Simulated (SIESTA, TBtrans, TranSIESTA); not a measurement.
# 1 layer of KF(001) between Na(100) leads: electron transport, first of a series, part 3 of 5

How does the conductance change along a series of junctions, the first being 1 layer of KF(001) between Na(100) leads? The current runs along the third cell vector; the first and last atoms are layers of the leads.

SIESTA 5.4.2, TranSIESTA 5.4.2 and TBtrans 5.4.2; PBE, numerical atomic orbitals (DZP), PseudoDojo norm-conserving files converted to PSML; Green functions with half-infinite leads (the session's first sound run).

So far. Step 2 (Bulk run of the lead): SIESTA lists orbital radii in bohr. The longest on the lead's atoms, 8.81 bohr, is 4.66 Å, so two such orbitals overlap up to 9.32 Å; the nearest atoms of layers two apart are 10.91 Å apart. The projectors of the pseudopotentials let the Hamiltonian reach a little farther than the overlap. Step 3 (The junction at zero bias, 15 atoms, case layers 1): The open region is not held to a fixed charge; it ends 0.0013 electron under neutrality, which is small.

## 4. Transmission at zero bias, 15 atoms, case layers 1

This step: PBE, numerical atomic orbitals (DZP), PseudoDojo norm-conserving files converted to PSML; open system by non-equilibrium Green functions (TBtrans 5.4.2).

With the Hamiltonian fixed, the transmission follows on an energy grid along the real axis; no further self-consistency is needed.

Input file TBT.fdf:

```
TS.Voltage 0 eV
%block TBT.k
  12 0 0 0.0
  0 12 0 0.0
  0 0 1 0.0
%endblock TBT.k
%block TBT.Contour.line
  from -1.02 eV to 1.02 eV
  delta 0.04 eV
  method mid-rule
%endblock TBT.Contour.line
TBT.T.Bulk true
TBT.DOS.Gf true
TBT.T.Eig 0
TBT.Elecs.Eta 0.0001 eV
%include DEV.fdf
```

Launch:

```console
$ OMP_NUM_THREADS=1 mpirun -n 4 tbtrans TBT.fdf > s0.tbt0.out
```

Output:

```text
[set-up: chosen lines alone; mixer, timer, moment and ruler lines and repeats of a warning are left out throughout]
                           *  WELCOME TO TBtrans  *
reinit: Reading from file TBT.fdf
reinit: System Label: DEV
tbt: Number of transport k-points = 74
tbt: Electronic temperature (reference)             =  300.0000 K
tbt: No applied bias
tbt:           >> Electrodes <<
tbt: >> Left
tbt:   Chemical shift                               =    0.000000 eV
tbt:   Electronic temperature                       =  300.000000 K
tbt:   Electrode self-energy imaginary Eta          =  0.1000E-03 eV
tbt: >> Right
tbt:   Chemical shift                               =    0.000000 eV
tbt:   Electronic temperature                       =  300.000000 K
tbt:   Electrode self-energy imaginary Eta          =  0.1000E-03 eV
ts:              >> TBtrans contour <<
 Left principal cell is perfect!
 Right principal cell is perfect!
Region (7): [A]-device
  [ 5 -- 11 ]
  [ 1 -- 4 ]
  [ 5 -- 9 ]
  [ 12 -- 15 ]
  [ 8 -- 11 ]
Region (2): [TRI] device region
tbt: [memory] sum of electrode and sparse: 1.352 MB
tbt: Estimated file size of DEV.TBT.nc: 2.050 MB
[...]
Currents (ensure entire Fermi function window):
Left -> Right, V [V] / I [A]:  0.00000     V /  0.00000     A
Left -> Right, V [V] / P [W]:  0.00000     V /  0.00000     W
```

Wall time 6.6 s (4 MPI ranks of Arm Neoverse V2, shared host); peak memory 0.17 GiB.

Numbers from this step:

| Property | Result |
| --- | --- |
| transmission at the Fermi level | 0.1402 |
| open channels of the lead | 1.229 |
| conductance | 0.1402 G₀ |
| conductance per area | 6.16e13 S/m² |
| thermopower | -3.104 μV/K |

One spin. Table of transmission by energy, zero at the Fermi level:

```
energy (eV)  transmission
     -1.000        0.0914
     -0.920        0.0948
     -0.880        0.0966
     -0.800         0.100
     -0.720         0.104
     -0.640         0.108
     -0.600         0.109
     -0.520         0.113
     -0.440         0.117
     -0.360         0.121
     -0.320         0.123
     -0.240         0.127
     -0.160         0.131
     -0.120         0.133
     -0.040         0.138
      0.000         0.140
      0.040         0.143
      0.120         0.148
      0.160         0.150
      0.240         0.156
      0.320         0.161
      0.360         0.165
      0.440         0.171
      0.520         0.179
      0.600         0.189
      0.640         0.194
      0.720         0.210
      0.800         0.212
      0.840         0.224
      0.880         0.222
      0.920         0.206
      1.000         0.212
```

At the mean Fermi level; k in fractions of b1, b2. Transmission by k, the first 40 of 74 rows:

```
      k1       k2    weight        t
 -0.4167        0   0.01389  0.09591
 -0.3333        0   0.01389    0.143
   -0.25        0   0.01389   0.2239
 -0.1667        0   0.01389   0.3141
-0.08333        0   0.01389    0.382
       0        0  0.006944   0.4025
     0.5        0  0.006944  0.08702
 -0.4167  0.08333   0.01389  0.09562
 -0.3333  0.08333   0.01389   0.1422
   -0.25  0.08333   0.01389   0.2199
 -0.1667  0.08333   0.01389   0.3054
-0.08333  0.08333   0.01389   0.3666
       0  0.08333   0.01389    0.382
 0.08333  0.08333   0.01389   0.3666
  0.1667  0.08333   0.01389   0.3054
    0.25  0.08333   0.01389   0.2199
  0.3333  0.08333   0.01389   0.1422
  0.4167  0.08333   0.01389  0.09562
     0.5  0.08333   0.01389  0.08745
 -0.4167   0.1667   0.01389  0.08156
 -0.3333   0.1667   0.01389   0.1283
   -0.25   0.1667   0.01389   0.1928
 -0.1667   0.1667   0.01389   0.2605
-0.08333   0.1667   0.01389   0.3054
       0   0.1667   0.01389   0.3141
 0.08333   0.1667   0.01389   0.3054
  0.1667   0.1667   0.01389   0.2605
    0.25   0.1667   0.01389   0.1928
  0.3333   0.1667   0.01389   0.1283
  0.4167   0.1667   0.01389  0.08156
     0.5   0.1667   0.01389  0.07252
 -0.4167     0.25   0.01389  0.05486
 -0.3333     0.25   0.01389  0.09886
   -0.25     0.25   0.01389   0.1478
 -0.1667     0.25   0.01389   0.1928
-0.08333     0.25   0.01389   0.2199
       0     0.25   0.01389   0.2239
 0.08333     0.25   0.01389   0.2199
  0.1667     0.25   0.01389   0.1928
    0.25     0.25   0.01389   0.1478
```

Mulliken DOS an atom, one spin over height of the atomic layer and energy from the Fermi level.

Ten even steps from '_' (0.021 states/eV) to '@' (0.312 states/eV), each cell a mean:
```
**%%..%%%%**
**@@..@@@@##
**@@..@@@@%%
**@@..@@@@##
**@@..@@%%##
++@@__%%##**
++@@__%%##**
++%%__%%##++
++%%__%%##**
++%%__%%##++
++%%__%%##**
++%%__%%##**
++##__####**
++##__##**++
==##__##++==
==##__**++==
++**__****==
++**__****==
++**__****==
++**__****==
==++__++++--
==++__++++--
```
Columns: height of the atomic layer (Å) from 9.45 to 20.8 (not evenly spaced); rows upwards: energy from the Fermi level (eV) from -1 to 1.

One spin. Open channels of the lead against energy, zero at the Fermi level:

energy (eV), open channels of the lead and a bar from the least value:
```
   -1.000       0.84 
   -0.920       0.84 
   -0.880       0.90 ###
   -0.800       0.95 #####
   -0.720       0.95 #####
   -0.640       0.95 #####
   -0.600       1.01 ########
   -0.520       1.01 ########
   -0.440       1.01 ########
   -0.360       1.03 #########
   -0.320       1.03 #########
   -0.240       1.12 #############
   -0.160       1.17 ################
   -0.120       1.23 ##################
   -0.040       1.23 ##################
    0.000       1.23 ##################
    0.040       1.23 ##################
    0.120       1.23 ##################
    0.160       1.28 #####################
    0.240       1.28 #####################
    0.320       1.28 #####################
    0.360       1.34 #######################
    0.440       1.34 #######################
    0.520       1.37 #########################
    0.600       1.48 ##############################
    0.640       1.48 ##############################
    0.720       1.48 ##############################
    0.800       1.46 #############################
    0.880       1.44 ############################
    0.920       1.33 #######################
    1.000       1.27 ####################
```

One spin; device region. The density of states, device by energy, zero at the Fermi level; read off at these points:

energy (eV), density of states, device (states/eV) and a bar from the least value:
```
   -1.000       0.91 
   -0.920       0.90 
   -0.880       0.93 #
   -0.800       1.00 #####
   -0.720       1.02 ######
   -0.640       1.00 #####
   -0.600       1.00 #####
   -0.520       1.03 ######
   -0.440       1.02 ######
   -0.360       1.00 #####
   -0.320       1.00 #####
   -0.240       1.09 #########
   -0.160       1.15 ############
   -0.120       1.20 ###############
   -0.040       1.24 #################
    0.000       1.24 #################
    0.040       1.24 ################
    0.120       1.21 ###############
    0.160       1.21 ###############
    0.240       1.24 ################
    0.320       1.22 ################
    0.360       1.27 ##################
    0.440       1.28 ##################
    0.520       1.28 ###################
    0.600       1.41 #########################
    0.640       1.45 ##########################
    0.720       1.48 ############################
    0.800       1.49 ############################
    0.840       1.52 ##############################
    0.880       1.49 #############################
    0.920       1.37 #######################
    1.000       1.31 ####################
```

The conductance is 0.140 G0. The thermopower is negative, since T(E) rises through the Fermi level. By hand: With G0 = 2e²/h = 77.48 µS, G = 0.140 × 77.48 µS = 10.9 µS, a resistance of 92.0 kΩ a cell. Mott's formula S = −(π²k²T/3e) d ln T/dE has the factor 7.33 µV/K × eV at 300 K; T(−0.05 eV) = 0.1373 and T(+0.05 eV) = 0.1432 give a slope of 0.423 per eV and S ≈ -3.10 µV/K, against -3.10 from the full integral. Per area that is a resistance of 0.0162 Ω µm², or 14.4 fΩ m² once the contact resistance of the lead's 1.229 channels (thermal mean) is taken off.

## 5. The junction at zero bias, 16 atoms, case layers 2

This step: PBE, numerical atomic orbitals (DZP), PseudoDojo norm-conserving files converted to PSML; open system by non-equilibrium Green functions (TranSIESTA 5.4.2).

System of this step: 2 layers of KF(001) between Na(100) leads. The cell holds 16 atoms: 12 Na, 2 F and 2 K. Cell: a = 4.200 Å, b = 4.200 Å, c = 30.700 Å, α = 90.0°, β = 90.0°, γ = 90.0°. Regions: left electrode layer, 4 atoms (4 Na); scattering region, 8 atoms (4 Na, 2 F and 2 K); right electrode layer, 4 atoms (4 Na). The structure's axis is c.

Changed here: layers 2.

Input file DEV.fdf:

```
SystemLabel DEV
NumberOfAtoms 16
NumberOfSpecies 3
%block ChemicalSpeciesLabel
  1 11 Na
  2 9 F
  3 19 K
%endblock ChemicalSpeciesLabel
LatticeConstant 1.0 Ang
%block LatticeVectors
  4.200000 0.000000 0.000000
  0.000000 4.200000 0.000000
  0.000000 0.000000 30.700000
%endblock LatticeVectors
AtomicCoordinatesFormat Ang
%block AtomicCoordinatesAndAtomicSpecies
  0.000000 0.000000 1.050000 1
  2.100000 2.100000 3.150000 1
  0.000000 0.000000 5.250000 1
  2.100000 2.100000 7.350000 1
  0.000000 0.000000 9.450000 1
  2.100000 2.100000 11.550000 1
  2.100000 2.100000 14.050000 2
  0.000000 0.000000 14.050000 3
  0.000000 0.000000 16.650000 2
  2.100000 2.100000 16.650000 3
  0.000000 0.000000 19.150000 1
  2.100000 2.100000 21.250000 1
  0.000000 0.000000 23.350000 1
  2.100000 2.100000 25.450000 1
  0.000000 0.000000 27.550000 1
  2.100000 2.100000 29.650000 1
%endblock AtomicCoordinatesAndAtomicSpecies
XC.Functional GGA
XC.Authors PBE
PAO.BasisSize DZP
PAO.EnergyShift 0.01 Ry
PAO.SplitNorm 0.15
Mesh.Cutoff 300 Ry
ElectronicTemperature 300 K
Spin non-polarized
MaxSCFIterations 200
SCF.MustConverge true
SCF.DM.Tolerance 0.002
SCF.H.Tolerance 0.03 eV
TS.SCF.DM.Tolerance 0.0001
TS.SCF.H.Tolerance 2.205e-04 Ry
SCF.Mixer.Method Pulay
SCF.Mixer.Weight 0.05
SCF.Mixer.History 10
WriteMullikenPop 1
%block kgrid.MonkhorstPack
  6 0 0 0.0
  0 6 0 0.0
  0 0 2 0.0
%endblock kgrid.MonkhorstPack
%block TS.Elecs
  Left
  Right
%endblock TS.Elecs
%block TS.Elec.Left
  HS ELEC.TSHS
  DM-init bulk
  chemical-potential Left
  semi-inf-direction -A3
  electrode-position 1
  bulk true
  Eta 0.0001 eV
  Out-of-core true
  tbt.Out-of-core false
%endblock TS.Elec.Left
%block TS.Elec.Right
  HS ELEC.TSHS
  DM-init bulk
  chemical-potential Right
  semi-inf-direction +A3
  electrode-position end -1
  bulk true
  Eta 0.0001 eV
  Out-of-core true
  tbt.Out-of-core false
%endblock TS.Elec.Right
%block TS.ChemPots
  Left
  Right
%endblock TS.ChemPots
%block TS.ChemPot.Left
  mu V/2
  contour.eq
    begin
      C-Left
      T-Left
    end
%endblock TS.ChemPot.Left
%block TS.Contour.C-Left
  part circle
  from -80.0 eV + V/2 to -10 kT + V/2
  points 40
  method g-legendre
%endblock TS.Contour.C-Left
%block TS.Contour.T-Left
  part tail
  from prev to inf
  points 10
  method g-fermi
%endblock TS.Contour.T-Left
%block TS.ChemPot.Right
  mu -V/2
  contour.eq
    begin
      C-Right
      T-Right
    end
%endblock TS.ChemPot.Right
%block TS.Contour.C-Right
  part circle
  from -80.0 eV - V/2 to -10 kT - V/2
  points 40
  method g-legendre
%endblock TS.Contour.C-Right
%block TS.Contour.T-Right
  part tail
  from prev to inf
  points 10
  method g-fermi
%endblock TS.Contour.T-Right
TS.Elecs.Neglect.Principal true
TS.Contours.Eq.Pole 2.5 eV
%block TS.Contours.nEq
  neq
%endblock TS.Contours.nEq
%block TS.Contour.nEq.neq
  part line
  from -|V|/2 - 5 kT to |V|/2 + 5 kT
  delta 0.02 eV
  method mid-rule
%endblock TS.Contour.nEq.neq
Diag.ParallelOverK true
SaveElectrostaticPotential true
DM.UseSaveDM true
SolutionMethod transiesta
TS.Voltage 0 eV
TS.SCF.dQ.Converge false
TS.Contours.nEq.Eta 0.005 eV
```

Launch:

```console
$ OMP_NUM_THREADS=1 mpirun -n 4 siesta DEV.fdf > s1.scf0.out
```

Output:

```text
[...]
initatomlists: Number of atoms, orbitals, and projectors:     16   152   158
siesta: k-grid: Number of k-points = 46
ts: Voltage                                         =    0.0000 Volts
Attempting to read DM, EDM from TSDE file... Failed...
Attempting to read DM from file... Failed...
InitMesh: MESH = 48 x 48 x 320 = 737280
[...]
iscf     Eharris(eV)        E_KS(eV)     FreeEng(eV)     dDmax    Ef(eV) dHmax(eV)
[...]
ts-scf:   34   -20732.031614   -20732.041252   -20732.041252  0.000169 -3.249238  0.008633
[...]
ts-scf:   36   -20732.062808   -20732.053132   -20732.053132  0.000147 -3.249238  0.006100
ts-q:    67.924    35.781     0.152    35.781     0.152  0.894E-02
ts-scf:   37   -20732.041804   -20732.047468   -20732.047468  0.000081 -3.249238  0.001279
[...]
SCF Convergence by DM+H criterion
max |DM_out - DM_in|         :     0.0000811963
max |H_out - H_in|      (eV) :     0.0012790051
     Q(TS) - Q(dev)          :     0.0089372915
SCF cycle converged after 37 iterations
Total charge                  [Q]  :    140.00894
Excess charge                [dQ]  :  8.93729E-03
siesta:         Total =  -17899.010353
siesta:         Fermi =      -3.249238
Job completed
```

It took 55 s on 4 MPI ranks; peak memory 1 GiB.

The open region is not held to a fixed charge; it ends 0.0089 electron over neutrality, which is small.

## 6. T(E) at 0 V, 16 atoms, case layers 2

This step: PBE, numerical atomic orbitals (DZP), PseudoDojo norm-conserving files converted to PSML; open system by non-equilibrium Green functions (TBtrans 5.4.2).

TBT.fdf is that of step 4.

Launch:

```console
$ OMP_NUM_THREADS=1 mpirun -n 4 tbtrans TBT.fdf > s1.tbt0.out
```

Output:

```text
[set-up: chosen lines alone; mixer, timer, moment and ruler lines and repeats of a warning are left out throughout]
                           *  WELCOME TO TBtrans  *
reinit: Reading from file TBT.fdf
reinit: System Label: DEV
tbt: Number of transport k-points = 74
tbt: Electronic temperature (reference)             =  300.0000 K
tbt: No applied bias
tbt:           >> Electrodes <<
tbt: >> Left
tbt:   Chemical shift                               =    0.000000 eV
tbt:   Electronic temperature                       =  300.000000 K
[...]
tbt:   Chemical shift                               =    0.000000 eV
tbt:   Electronic temperature                       =  300.000000 K
tbt:   Electrode self-energy imaginary Eta          =  0.1000E-03 eV
ts:              >> TBtrans contour <<
 Left principal cell is perfect!
 Right principal cell is perfect!
Region (8): [A]-device
  [ 5 -- 12 ]
  [ 1 -- 4 ]
  [ 13 -- 16 ]
  [ 8 -- 12 ]
Region (2): [TRI] device region
tbt: [memory] sum of electrode and sparse: 1.511 MB
tbt: Estimated file size of DEV.TBT.nc: 2.237 MB
[...]
Currents (ensure entire Fermi function window):
Left -> Right, V [V] / I [A]:  0.00000     V /  0.00000     A
Left -> Right, V [V] / P [W]:  0.00000     V /  0.00000     W
```

The job ended after 6.8 s (4 MPI ranks; peak memory 0.18 GiB).

One spin. The transmission by energy, zero at the Fermi level:

```
energy (eV)  transmission
     -1.000       0.00918
     -0.960       0.00949
     -0.880        0.0102
     -0.840        0.0104
     -0.800        0.0109
     -0.720        0.0117
     -0.680        0.0121
     -0.640        0.0125
     -0.560        0.0134
     -0.520        0.0139
     -0.440         0.015
     -0.400        0.0156
     -0.360        0.0162
     -0.280        0.0175
     -0.240        0.0182
     -0.200        0.0189
     -0.120        0.0205
     -0.080        0.0214
     -0.040        0.0223
      0.000        0.0232
      0.040        0.0243
      0.080        0.0253
      0.120        0.0265
      0.200        0.0290
      0.240        0.0304
      0.280        0.0318
      0.360        0.0351
      0.400        0.0368
      0.440        0.0387
      0.520        0.0428
      0.560        0.0451
      0.640        0.0501
      0.680        0.0528
      0.720        0.0557
      0.800        0.0619
      0.840        0.0654
      0.880        0.0686
      0.960        0.0757
      1.000        0.0801
```

The conductance is 0.0233 G0, 0.17 times that of the case layers 1. The thermopower is negative, since T(E) rises through the Fermi level. By hand: Mott's formula S = −(π²k²T/3e) d ln T/dE has the factor 7.33 µV/K × eV at 300 K; T(−0.05 eV) = 0.02204 and T(+0.05 eV) = 0.02453 give a slope of 1.07 per eV and S ≈ -7.83 µV/K, against -7.85 from the full integral. Per area that is a resistance of 0.0978 Ω µm².

## 7. The junction at zero bias, 19 atoms, case layers 3

This step: PBE, numerical atomic orbitals (DZP), PseudoDojo norm-conserving files converted to PSML; open system by non-equilibrium Green functions (TranSIESTA 5.4.2).

System of this step: 3 layers of KF(001) between Na(100) leads. The cell holds 19 atoms: 13 Na, 3 F and 3 K. Cell: a = 4.200 Å, b = 4.200 Å, c = 35.400 Å, α = 90.0°, β = 90.0°, γ = 90.0°. Regions: left electrode layer, 4 atoms (4 Na); scattering region, 11 atoms (5 Na, 3 F and 3 K); right electrode layer, 4 atoms (4 Na). The structure's axis is c.

Changed here: layers 3.

Changes to DEV.fdf since step 5:

```diff
@@ -1,3 +1,3 @@
 SystemLabel DEV
-NumberOfAtoms 16
+NumberOfAtoms 19
 NumberOfSpecies 3
@@ -12,3 +12,3 @@
   0.000000 4.200000 0.000000
-  0.000000 0.000000 30.700000
+  0.000000 0.000000 35.400000
 %endblock LatticeVectors
@@ -26,8 +26,11 @@
   2.100000 2.100000 16.650000 3
-  0.000000 0.000000 19.150000 1
-  2.100000 2.100000 21.250000 1
-  0.000000 0.000000 23.350000 1
-  2.100000 2.100000 25.450000 1
-  0.000000 0.000000 27.550000 1
-  2.100000 2.100000 29.650000 1
+  2.100000 2.100000 19.250000 2
+  0.000000 0.000000 19.250000 3
+  2.100000 2.100000 21.750000 1
+  0.000000 0.000000 23.850000 1
+  2.100000 2.100000 25.950000 1
+  0.000000 0.000000 28.050000 1
+  2.100000 2.100000 30.150000 1
+  0.000000 0.000000 32.250000 1
+  2.100000 2.100000 34.350000 1
 %endblock AtomicCoordinatesAndAtomicSpecies
```

Launch:

```console
$ OMP_NUM_THREADS=1 mpirun -n 4 siesta DEV.fdf > s2.scf0.out
```

Output:

```text
[...]
initatomlists: Number of atoms, orbitals, and projectors:     19   183   197
siesta: k-grid: Number of k-points = 46
ts: Voltage                                         =    0.0000 Volts
Attempting to read DM, EDM from TSDE file... Failed...
Attempting to read DM from file... Failed...
InitMesh: MESH = 48 x 48 x 384 = 884736
[...]
iscf     Eharris(eV)        E_KS(eV)     FreeEng(eV)     dDmax    Ef(eV) dHmax(eV)
[...]
ts-scf:   21   -23465.235254   -23465.249349   -23465.249349  0.000374 -3.307943  0.003438
[...]
ts-scf:   23   -23465.252536   -23465.249020   -23465.249020  0.000252 -3.307943  0.002914
ts-q:    92.842    35.781     0.147    35.781     0.228 -0.224E-02
ts-scf:   24   -23465.252206   -23465.250612   -23465.250612  0.000056 -3.307943  0.001999
[...]
SCF Convergence by DM+H criterion
max |DM_out - DM_in|         :     0.0000555919
max |H_out - H_in|      (eV) :     0.0019991358
     Q(TS) - Q(dev)          :    -0.0022413247
SCF cycle converged after 24 iterations
Total charge                  [Q]  :    164.99776
Excess charge                [dQ]  : -2.24132E-03
siesta:         Total =  -20632.213497
siesta:         Fermi =      -3.307943
Job completed
```

The job ended after 55 s (4 MPI ranks; peak memory 1.1 GiB).

The open region is not held to a fixed charge; it ends 0.0022 electron under neutrality, which is small.

[end of part 3 of 5]

[Logs are printed without paths, hosts, clocks, repeated set-up lines and the standing remarks that a program may print on its own settings, such as how far it seeks lower states.]

[Hosts, paths, dates, database ids (printed as entryN), source tags and the programs' standing remarks are cut or masked in the printed files.]

[The hand estimate by Mott's formula is printed only where it lies within 25 % of the full integral.]
